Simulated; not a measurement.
**Cl-CC-Cl chair bilayer (AA) in a perpendicular field**

Wanted: the out-of-plane response of the Cl-CC-Cl chair bilayer (AA). A positive field points along +c.

Program: an electronic-structure code. Level of theory: plane-wave DFT, RPBE-D3(BJ), built-in PAW (set soft_1); PAW set soft_1, in the first sound run; inputs show where later runs differ. Results are calculated unless marked as measured.

## 1. Starting point

The cell holds 8 atoms: 4 Cl and 4 C. Cell: a = 2.508 Å, b = 2.508 Å, c = 53.433 Å, α = 90.0°, β = 90.0°, γ = 120.0°. Regions: layer 1: Cl-CC-Cl chair, 4 atoms (2 Cl and 2 C); layer 2: Cl-CC-Cl chair, 4 atoms (2 Cl and 2 C). Vacuum lies along c.

As a file:

```cif
data_structure
_symmetry_space_group_name_H-M 'P 1'
_symmetry_Int_Tables_number 1
_cell_length_a 2.5080
_cell_length_b 2.5080
_cell_length_c 53.4333
_cell_angle_alpha 90.000
_cell_angle_beta 90.000
_cell_angle_gamma 120.000
_cell_volume 291.07
loop_
_atom_site_label
_atom_site_type_symbol
_atom_site_fract_x
_atom_site_fract_y
_atom_site_fract_z
_atom_site_occupancy
Cl1 Cl 0.66667 0.33333 0.39488 1
C2 C 0.66667 0.33333 0.42820 1
C3 C 0.33333 0.66667 0.43768 1
Cl4 Cl 0.33333 0.66667 0.47099 1
Cl5 Cl 0.66667 0.33333 0.52901 1
C6 C 0.66667 0.33333 0.56232 1
C7 C 0.33333 0.66667 0.57180 1
Cl8 Cl 0.33333 0.66667 0.60512 1
```

## 2. Relaxing the slab

The starting cell is a guess, so the in-plane lattice and the atoms are relaxed first, with the slab cut off from its images along the normal.

Input file input.yaml:

```yaml
crystal:
  lattice:
    - [2.508, 0.0, 0.0]
    - [-1.254, 2.1719917127, 0.0]
    - [0.0, 0.0, 53.4333333334]
  atoms:
    - { symbol: Cl, position: [0.6666666667, 0.3333333333, 0.3948845914] }
    - { symbol: C, position: [0.6666666667, 0.3333333333, 0.4281971304] }
    - { symbol: C, position: [0.3333333333, 0.6666666667, 0.4376793512] }
    - { symbol: Cl, position: [0.3333333333, 0.6666666667, 0.4709918902] }
    - { symbol: Cl, position: [0.6666666667, 0.3333333333, 0.5290081098] }
    - { symbol: C, position: [0.6666666667, 0.3333333333, 0.5623206488] }
    - { symbol: C, position: [0.3333333333, 0.6666666667, 0.5718028696] }
    - { symbol: Cl, position: [0.3333333333, 0.6666666667, 0.6051154086] }
  periodic: [true, true, false]
kpoints:
  mp_grid: { grid: [18, 18, 1] }
hamiltonian:
  xc: rpbe
  dispersion: d3bj
  pseudopotentials: { kind: paw, paw: { folder: soft_1 } }
scf:
  occupations: { method: fermi_dirac, width: 0.05 }
  convergence: { dr2_threshold: 1.0e-09 }
relax:
  f_tol: 0.004
  max_steps: 90
  cell: {}
output:
  write_potential: true
  write_density: true
  volumetric_format: npy
```

Run with:

```
$ dft run input.yaml --threads 4 --pin off --max-ram 6144MiB --backend cpu --events-out ev --progress --plain --runs-dir out
```

Numbers of over 12 decimals in the logs are rounded to 6 here.

The log of the run:

```text
Warning: relax.cell: scf.convergence.dr2_threshold = 1e-9 eV is looser than the 1.77440859224e-10 eV advised for a relaxation that steers and ends on the stress (1e-10 eV for each atom of the cell: 8, times the square of relax.cell.stress_2d_tol = 0.05 N/m over 21.2 Å (the atoms' height at the walk's start and 5 Å past either face), 2.355e-2 GPa, over a crystal's default 0.05). What an SCF threshold leaves in a stress goes as its square root, and in the free energy as the threshold itself, and one threshold admits the most on a small cell: [figures from the program's tests cut] Set scf.convergence.dr2_threshold to 1.77440859224e-10 eV or tighter. [rest of the remark cut]
Engine: dft, aarch64-unknown-linux-gnu
Pseudopotentials: kind: paw
Pseudopotential: Cl, paw, valence charge 7, recommended cutoff 420 eV (normal), soft_1/Cl.paw
Pseudopotential: C, paw, valence charge 4, recommended cutoff 420 eV (normal), soft_1/C.paw
Functional definition: RPBE
  parameter kappa = 0.804
  parameter beta = 0.066725
  exchange = rpbe_x(kappa = kappa, mu = beta*pi^2/3)
  correlation = pbe_c(beta = beta)
Crystal: 8 atoms, lattice volume = 291.070 Å³
Basis set: ecut = 420 eV, 5693 PW (Γ), exchange–correlation on 36×36×720 points (8 copies of the dense FFT grid, shifted against one another)
Bands: 30, of which v1, the nominal top of the filled ones, is band 22 counted from 1 (21 counted from 0)
Symmetry: 12 space group operations
Space group: P-3m1 (ITA 164), of the structure as read, at distance tolerance 6.6e-5 Å
k-points: 37 of 324
Non-local potential: Cl, projectors of the file, l = 0: 2, l = 1: 2, l = 2: 1
Non-local potential: C, projectors of the file, l = 0: 2, l = 1: 2, l = 2: 1
PAW form: soft (Blöchl's): semilocal exchange-correlation on the pseudo side does not see the compensation charge
PAW frozen core: Cl, regenerated for the run's functional, and the local potential with it (the file was generated under x = pbe(κ = 0.804, μ = 0.219515), c = pbe(β = 0.066725))
PAW frozen core: C, regenerated for the run's functional, and the local potential with it (the file was generated under x = pbe(κ = 0.804, μ = 0.219515), c = pbe(β = 0.066725))
PAW one-centre angular grid: Cl, 110 points (default); XC on 64 Gauss nodes
PAW one-centre angular grid: C, 110 points (default); XC on 64 Gauss nodes
Initial density: superposition of atomic densities (neutral atoms: chi_scale 0, normalization atom)
Initial wavefunctions: pseudopotential atomic-orbital guess
Functional: x = rpbe, c = pbe(β = 0.066725)
SCF iter   1: F=—  HF=-5337.314515 eV  |F-HF|=—  |Δ(HF+E_count)|=         —  Δρ=4.36e-2  dr2=5.42e0  ethr=3.10e-3  ⟨swp⟩=15.9  Hψ=10855  notcnv=0  defer=8
preconditioner: auto → LDOS  [metal: Δε(μ)=0.015 eV  Ē_g=13.856 eV  σ=0.050 eV  W_gap=0.07  n_scr=32 (ndim 8)  ℏωp=14.4 eV  f_vac=0.718  D(μ)=1.34/eV (n_scr^D=14)  β→1.0]
SCF iter   2: F=—  HF=-5336.020767 eV  |F-HF|=—  |Δ(HF+E_count)|=    1.29e0  Δρ=1.20e-2  dr2=5.27e-1  ethr=3.10e-3  ⟨swp⟩=5.1  Hψ=3163  notcnv=0  defer=82
SCF iter   3: F=—  HF=-5335.941886 eV  |F-HF|=—  |Δ(HF+E_count)|=   7.89e-2  Δρ=3.50e-3  dr2=1.06e-1  ethr=1.20e-3  ⟨swp⟩=5.1  Hψ=3187  notcnv=0  defer=78
SCF iter   4: F=—  HF=-5335.920312 eV  |F-HF|=—  |Δ(HF+E_count)|=   2.16e-2  Δρ=6.12e-4  dr2=4.64e-3  ethr=2.41e-4  ⟨swp⟩=4.9  Hψ=2822  notcnv=0  defer=78
SCF iter   5: F=—  HF=-5335.920558 eV  |F-HF|=—  |Δ(HF+E_count)|=   2.46e-4  Δρ=2.72e-4  dr2=3.57e-4  ethr=1.05e-5  ⟨swp⟩=3.8  Hψ=2556  notcnv=0  defer=78
SCF iter   6: F=—  HF=-5335.920510 eV  |F-HF|=—  |Δ(HF+E_count)|=   4.75e-5  Δρ=1.26e-4  dr2=1.57e-4  ethr=8.11e-7  ⟨swp⟩=3.6  Hψ=2727  notcnv=0  defer=78
SCF iter   7: F=—  HF=-5335.920488 eV  |F-HF|=—  |Δ(HF+E_count)|=   2.21e-5  Δρ=2.83e-5  dr2=5.96e-6  ethr=3.57e-7  ⟨swp⟩=2.4  Hψ=1823  notcnv=0  defer=78
SCF iter   8: F=—  HF=-5335.920469 eV  |F-HF|=—  |Δ(HF+E_count)|=   1.92e-5  Δρ=5.43e-6  dr2=1.01e-7  ethr=1.35e-8  ⟨swp⟩=4.2  Hψ=2770  notcnv=0  defer=78
SCF iter   9: F=—  HF=-5335.920411 eV  |F-HF|=—  |Δ(HF+E_count)|=   5.78e-5  Δρ=1.30e-6  dr2=8.79e-9  ethr=2.30e-10  ⟨swp⟩=3.7  Hψ=2820  notcnv=0  defer=78
SCF iter  10: F=-5335.920411 eV  HF=-5335.920411 eV  |F-HF|=4.52e-9  |Δ(HF+E_count)|=   1.18e-8  Δρ=3.61e-7  dr2=5.60e-10  ethr=2.27e-12  ⟨swp⟩=13.4  Hψ=10370  notcnv=0
SCF 1 converged in 10 iterations: F = -5335.920411 eV  dr2 = 5.60e-10
  greatest PAW one-centre occupation: 0.927 electrons in one spin orbital (limit 2), on the Cl atom at site 4 (counted from 0), in its partial waves of l = 0
relax step   1: F+E_penalty+E_count = -5335.92041127 eV  Δ(F+E_penalty+E_count) = +0.000e0 eV  max|allowed force component| = 1.986e0 eV/Å  Δτ_max = 0.0000 Å  P = +94.793 N/m  Ω = 291.070 Å³  fix = [c, alpha, beta]  reactions: c +0.000 N/m  (10 SCF iters, accepted)
Crystal: 8 atoms, lattice volume = 320.155 Å³
Basis set: ecut = 420 eV, 6413 PW (Γ), exchange–correlation on 36×36×720 points (8 copies of the dense FFT grid, shifted against one another)
Initial density: handed on by an earlier stage of this run
Initial wavefunctions: those handed on with the density
iter 1 solved again at ethr=1.99e-3 eV; its pass at ethr=3.10e-3 eV (dr2=8.76e-1 eV) is discarded
SCF iter   1: F=—  HF=-5338.591879 eV  |F-HF|=—  |Δ(HF+E_count)|=         —  Δρ=1.03e-2  dr2=8.84e-1  ethr=1.99e-3  ⟨swp⟩=1.5  Hψ=10107  notcnv=0
preconditioner: auto → LDOS  [metal: Δε(μ)=0.085 eV  Ē_g=13.283 eV  σ=0.050 eV  W_gap=0.39  n_scr=32 (ndim 8)  ℏωp=13.8 eV  f_vac=0.720  D(μ)=1.21/eV (n_scr^D=14)  β→1.0]
SCF iter   2: F=—  HF=-5338.429802 eV  |F-HF|=—  |Δ(HF+E_count)|=   1.62e-1  Δρ=5.29e-3  dr2=2.35e-1  ethr=1.99e-3  ⟨swp⟩=5.5  Hψ=3191  notcnv=0  defer=18
SCF iter   3: F=—  HF=-5338.391656 eV  |F-HF|=—  |Δ(HF+E_count)|=   3.81e-2  Δρ=1.82e-3  dr2=2.87e-2  ethr=5.35e-4  ⟨swp⟩=4.3  Hψ=2675  notcnv=0  defer=88
SCF iter   4: F=—  HF=-5338.385358 eV  |F-HF|=—  |Δ(HF+E_count)|=   6.30e-3  Δρ=2.58e-4  dr2=1.43e-4  ethr=6.51e-5  ⟨swp⟩=3.4  Hψ=2308  notcnv=0  defer=88
SCF iter   5: F=—  HF=-5338.385545 eV  |F-HF|=—  |Δ(HF+E_count)|=   1.86e-4  Δρ=8.13e-5  dr2=1.92e-5  ethr=3.25e-7  ⟨swp⟩=4.2  Hψ=3218  notcnv=0  defer=88
SCF iter   6: F=—  HF=-5338.385416 eV  |F-HF|=—  |Δ(HF+E_count)|=   1.29e-4  Δρ=1.93e-5  dr2=1.11e-6  ethr=4.37e-8  ⟨swp⟩=3.5  Hψ=2513  notcnv=0  defer=88
SCF iter   7: F=—  HF=-5338.385355 eV  |F-HF|=—  |Δ(HF+E_count)|=   6.04e-5  Δρ=8.48e-6  dr2=4.10e-7  ethr=2.52e-9  ⟨swp⟩=3.8  Hψ=2772  notcnv=0  defer=87
SCF iter   8: F=—  HF=-5338.385355 eV  |F-HF|=—  |Δ(HF+E_count)|=   2.93e-9  Δρ=2.47e-6  dr2=3.57e-8  ethr=9.32e-10  ⟨swp⟩=2.5  Hψ=1863  notcnv=0  defer=87
[...]
relax step  10: F+E_penalty+E_count = -5340.07319455 eV  Δ(F+E_penalty+E_count) = -5.755e-7 eV  max|allowed force component| = 9.003e-4 eV/Å  Δτ_max = 0.0010 Å  P = -0.005 N/m  Ω = 375.577 Å³  energy of the carried Pulay correction = -5.749e-4 eV  fix = [c, alpha, beta]  reactions: c -0.000 N/m  (7 SCF iters, accepted)
iter 1 solved again at ethr=2.21e-6 eV; its pass at ethr=3.10e-3 eV (dr2=9.71e-4 eV) is discarded
SCF iter   1: F=—  HF=-5340.073609 eV  |F-HF|=—  |Δ(HF+E_count)|=         —  Δρ=1.46e-5  dr2=1.68e-7  ethr=2.21e-6  ⟨swp⟩=4.6  Hψ=13574  notcnv=0
eigensolver tolerance schedule: the retry pair's looser diagonalisation over-reported the residual by 5791.63 of it (diagonalisation noise at an unbounded share of the residual, at the tolerance the schedule requests for it); recorded, not acted on — ethr = c·dr2/N_el stays at c = 1.0e-1
preconditioner: auto → Resta (q_TF=auto, 1.908 Å⁻¹)  ε∞=2.0  [insulator: Δε(μ)=1.169 eV  Ē_g=12.624 eV  σ=0.050 eV  W_gap=1.00  n_scr=32 (ndim 8)  ℏωp=12.7 eV  f_vac=0.733  D(μ)=0.00/eV (n_scr^D=0)  ε∞_Penn≈2.0  vacuum switching on, ρ_ref=1.2e-2 e/Å³]
SCF iter   2: F=—  HF=-5340.073739 eV  |F-HF|=—  |Δ(HF+E_count)|=   1.29e-4  Δρ=8.61e-6  dr2=2.54e-7  ethr=3.81e-10  ⟨swp⟩=5.5  Hψ=4298  notcnv=0
SCF iter   3: F=—  HF=-5340.073751 eV  |F-HF|=—  |Δ(HF+E_count)|=   1.28e-5  Δρ=5.52e-6  dr2=2.41e-8  ethr=3.81e-10  ⟨swp⟩=2.1  Hψ=1430  notcnv=0
SCF iter   4: F=—  HF=-5340.073774 eV  |F-HF|=—  |Δ(HF+E_count)|=   2.23e-5  Δρ=1.13e-6  dr2=3.59e-9  ethr=5.47e-11  ⟨swp⟩=3.5  Hψ=2553  notcnv=0
SCF iter   5: F=—  HF=-5340.073775 eV  |F-HF|=—  |Δ(HF+E_count)|=   1.42e-6  Δρ=5.71e-7  dr2=2.16e-9  ethr=2.27e-12  ⟨swp⟩=20.5  Hψ=11214  notcnv=0
iter 6 met the thresholds in force, and the SCF goes on: an eigenvalue changes by 3.68 meV, over its tolerance of 1.10 meV (output.eigenvalues, Limitations)
SCF iter   6: F=-5340.073775 eV  HF=-5340.073775 eV  |F-HF|=4.54e-9  |Δ(HF+E_count)|=   3.68e-8  Δρ=2.64e-7  dr2=4.40e-10  ethr=2.27e-12  ⟨swp⟩=10.3  Hψ=8069  notcnv=0
iter 7 met the thresholds in force, and the SCF goes on: an eigenvalue changes by 2.95 meV, over its tolerance of 1.02 meV (output.eigenvalues, Limitations)
SCF iter   7: F=-5340.073775 eV  HF=-5340.073775 eV  |F-HF|=3.67e-9  |Δ(HF+E_count)|=   1.09e-9  Δρ=1.56e-7  dr2=1.54e-10  ethr=1.00e-12  ⟨swp⟩=7.2  Hψ=6746  notcnv=0
Mixer restart at iter 7: flushing history
SCF iter   8: F=-5340.073775 eV  HF=-5340.073775 eV  |F-HF|=2.04e-9  |Δ(HF+E_count)|=   4.34e-9  Δρ=3.29e-7  dr2=2.01e-9  ethr=1.00e-12  ⟨swp⟩=3.8  Hψ=2363  notcnv=0  κ⁻¹=1.0e0(r=1)
SCF iter   9: F=-5340.073775 eV  HF=-5340.073775 eV  |F-HF|=1.46e-10  |Δ(HF+E_count)|=  6.80e-10  Δρ=7.15e-8  dr2=1.57e-10  ethr=1.00e-12  ⟨swp⟩=9.5  Hψ=8774  notcnv=0
SCF 11 converged in 9 iterations: F = -5340.073775 eV  dr2 = 1.57e-10
relax step  11: F+E_penalty+E_count = -5340.07377512 eV  Δ(F+E_penalty+E_count) = -5.806e-4 eV  max|allowed force component| = 9.223e-4 eV/Å  Δτ_max = 0.0000 Å  P = -0.002 N/m  Ω = 375.577 Å³  fix = [c, alpha, beta]  reactions: c -0.000 N/m  stress off target by 1.66e-3 N/m on what of the cell is left free  SCF on the basis re-selected at this cell (its energy is not comparable with the rows above)  (9 SCF iters)
basis re-selected at this cell: Δ(F+E_penalty+E_count) = -5.806e-4 eV, ΔP = +0.004 N/m vs the last step (what re-selecting the basis moved, of the pressure what is left beyond the Pulay correction that the steps carried, after the strain that the cell walked since its last selection, with what the two solves' SCF thresholds leave and, on support functions, any second-order correction that the steps lacked; it is no m [...]
dispersion: the relaxed geometry stands within reach of a switch of an atom's C6, across which e_disp changes (each atom's share, over what another start of this relaxation can change, counted as every distance, over a cell that relax.cell.fix or crystal.periodic holds in part: site 1 (C), some 0.03 eV, crossed with farther neighbours; site 2 (C), some 0.03 eV, crossed with farther neighbours; site 5 (C), some 0.03 eV, crossed with farther neighbours; site 6 (C), some 0.03 eV, crossed with farther neighbours; some 0.12 eV in sum): a start on the other side of the switch can end at another minimum, lower or higher, and the walk did not compare the two: [rest of the remark cut]
SCF converged after 9 iterations
an eigenvalue changed by more than its tolerance at an iteration that met the thresholds in force, so the SCF went on 2 times, its first undamped step at iteration 7: the last check found none over its tolerance
Free energy (F): -5340.073775 eV
Harris-Foulkes:  -5340.073775 eV  (|F-HF|=1.46e-10)
Internal energy: -5340.073775 eV  (E = F + TS)
E sigma→0 (E₀):  -5340.073775 eV
Entropy (-TS):   -0.000000 eV (-0.000 meV/atom)
Fermi energy:    -2.900071 eV
--- Per-component energies (eV) ---
  E_band       = -539.967285
  E_kinetic    = 958.523734
  E_local      = -226435.735002  (includes V_loc(G=0)·N_el)
  E_nonlocal   = 212.991131
  E_hartree    = 112729.314775
  E_xc         = -619.559076
  E_vxc        = -698.862106  (∫ρ·V_xc dr)
  E_paw        = -3051.545155  (= ΣΔE_a)
  E_vpaw       = -35.511690  (= ΣTr[D̂ρ^β])
  E_aug_tail   = 0.000475  (compensation charges beyond the density's cutoff)
  E_ewald      = 110871.099840
  E_disp       = -4.937535  (pairwise vdW)
  E_core_change = -0.226963  (= ΣΔE_core)
  E_smearing   = -0.000000  (= −TS)
  E_closure    = -0.000000  (closes the sum)
  Σ components = -5340.073775   (vs F -5340.073775, Δ=0.00e0)
--- Forces (eV/Å), atoms counted from 1 ---
  atom   1  Cl     0.00000000    -0.00000000     0.00069573
  atom   2  C     -0.00000000     0.00000000     0.00092230
  atom   3  C      0.00000000    -0.00000000    -0.00079508
  atom   4  Cl     0.00000000     0.00000000    -0.00046330
  atom   5  Cl     0.00000000    -0.00000000     0.00046330
  atom   6  C     -0.00000000     0.00000000     0.00079508
  atom   7  C      0.00000000    -0.00000000    -0.00092230
  atom   8  Cl    -0.00000000     0.00000000    -0.00069573
  max |Σ_I F_I| component: 7.17e-17 eV/Å
--- 2D stress c σ (N/m, compression-positive) ---
       -0.001665       0.000000      -0.000000
       -0.000000      -0.001665      -0.000000
       -0.000000      -0.000000      -0.000000
  P = ½ c Tr σ = -0.0017 N/m
--- Band table (eV; the first three rows and the last of 37) ---
  k-point 0: bands = [... 18 lower, -3.5836, -3.5836, -3.5033, -3.5033, -2.3342, -1.8607, -1.5587, -1.4267, ... 4 higher]
  k-point 1: bands = [... 18 lower, -3.8309, -3.7394, -3.6381, -3.5492, -2.2657, -1.7252, -1.3467, -1.2819, ... 4 higher]
  k-point 2: bands = [... 18 lower, -4.4839, -4.3729, -3.7890, -3.6805, -2.0938, -1.5141, -0.9858, -0.9412, ... 4 higher]
  k-point 36: bands = [... 18 lower, -8.1322, -7.9942, -7.9942, -7.8176, 0.1550, 0.1550, 0.7547, 0.7547, ... 4 higher]
  the weakly bound empty levels are not read free of the cell's end (no_gap_told)
--- Relaxed structure (9 steps of the walk, 9 accepted, 2 SCFs on fresh bases) ---
  F+E_penalty+E_count = -5340.07377512 eV   max|allowed force component| = 9.223e-4 eV/Å   (the final SCF, on the basis selected at the relaxed cell)
  cell:  # Å, volume = 375.5770 Å³
    - [2.848905, 0.0, 0]
    - [-1.424453, 2.467225, 0]
    - [0, 0, 53.4333333334]
  atoms:
    - { symbol: Cl, position: [0.666667, 0.333333, 0.399970] }
    - { symbol: C, position: [0.666667, 0.333333, 0.432656] }
    - { symbol: C, position: [0.333333, 0.666667, 0.441886] }
    - { symbol: Cl, position: [0.333333, 0.666667, 0.474593] }
    - { symbol: Cl, position: [0.666667, 0.333333, 0.525407] }
    - { symbol: C, position: [0.666667, 0.333333, 0.558114] }
    - { symbol: C, position: [0.333333, 0.666667, 0.567344] }
    - { symbol: Cl, position: [0.333333, 0.666667, 0.600030] }
```

Run time: 68 s. Hardware: 4 threads of Arm Neoverse V2, shared host; peak memory 0.93 GiB.

Relaxation path:

```tsv
step	energy less that of the first step (eV)	largest force component (eV/Å)	volume (Å³)
1	0.0000	1.9858	291.07
2	-2.4649	0.9042	320.16
3	-3.6807	1.0577	350.64
4	-4.0051	0.9006	371.91
5	-4.0392	0.4263	374.07
6	-4.0528	0.0120	372.79
7	-4.0529	0.0006	372.64
8*	-4.1500	0.0183	372.64
9	-4.1528	0.0178	375.29
10	-4.1528	0.0009	375.58
11*	-4.1534	0.0009	375.58
```

Relaxation steps marked * repeat the geometry before them on a plane-wave basis chosen anew for their cell, so energy and pressure can jump there.

The run keeps the 12 symmetry operations that it works with, so distortions that break them were not tested.

```tsv
cell as run	before	after	change
a (Å)	2.508	2.849	+13.6 %
b (Å)	2.508	2.849	+13.6 %
```

The atoms that moved most (Å, along periodic axes as changes of fractional coordinates times the final cell, across vacuum about the mean position):

```tsv
atom	dx	dy	dz	length
Cl8	0.000	0.000	-0.272	0.272
Cl1	0.000	0.000	0.272	0.272
C2	0.000	0.000	0.238	0.238
C7	0.000	0.000	-0.238	0.238
C3	0.000	0.000	0.225	0.225
C6	0.000	0.000	-0.225	0.225
Cl5	0.000	0.000	-0.192	0.192
Cl4	0.000	0.000	0.192	0.192
```

The lattice constant a goes from 2.508 to 2.849 Å.

[end of part 1 of 4]

[Logs are printed without paths, hosts, clocks, repeated set-up lines and the standing remarks that a program may print on its own settings, such as how far it seeks lower states.]

[Hosts, paths, dates, database ids (printed as entryN), source tags and the programs' standing remarks are cut or masked in the printed files.]

[Maps of the electrostatic potential energy from the program leave out the sawtooth potential of an applied field or a dipole correction, so their vacuum need not be flat; planar profiles and work functions include it.]
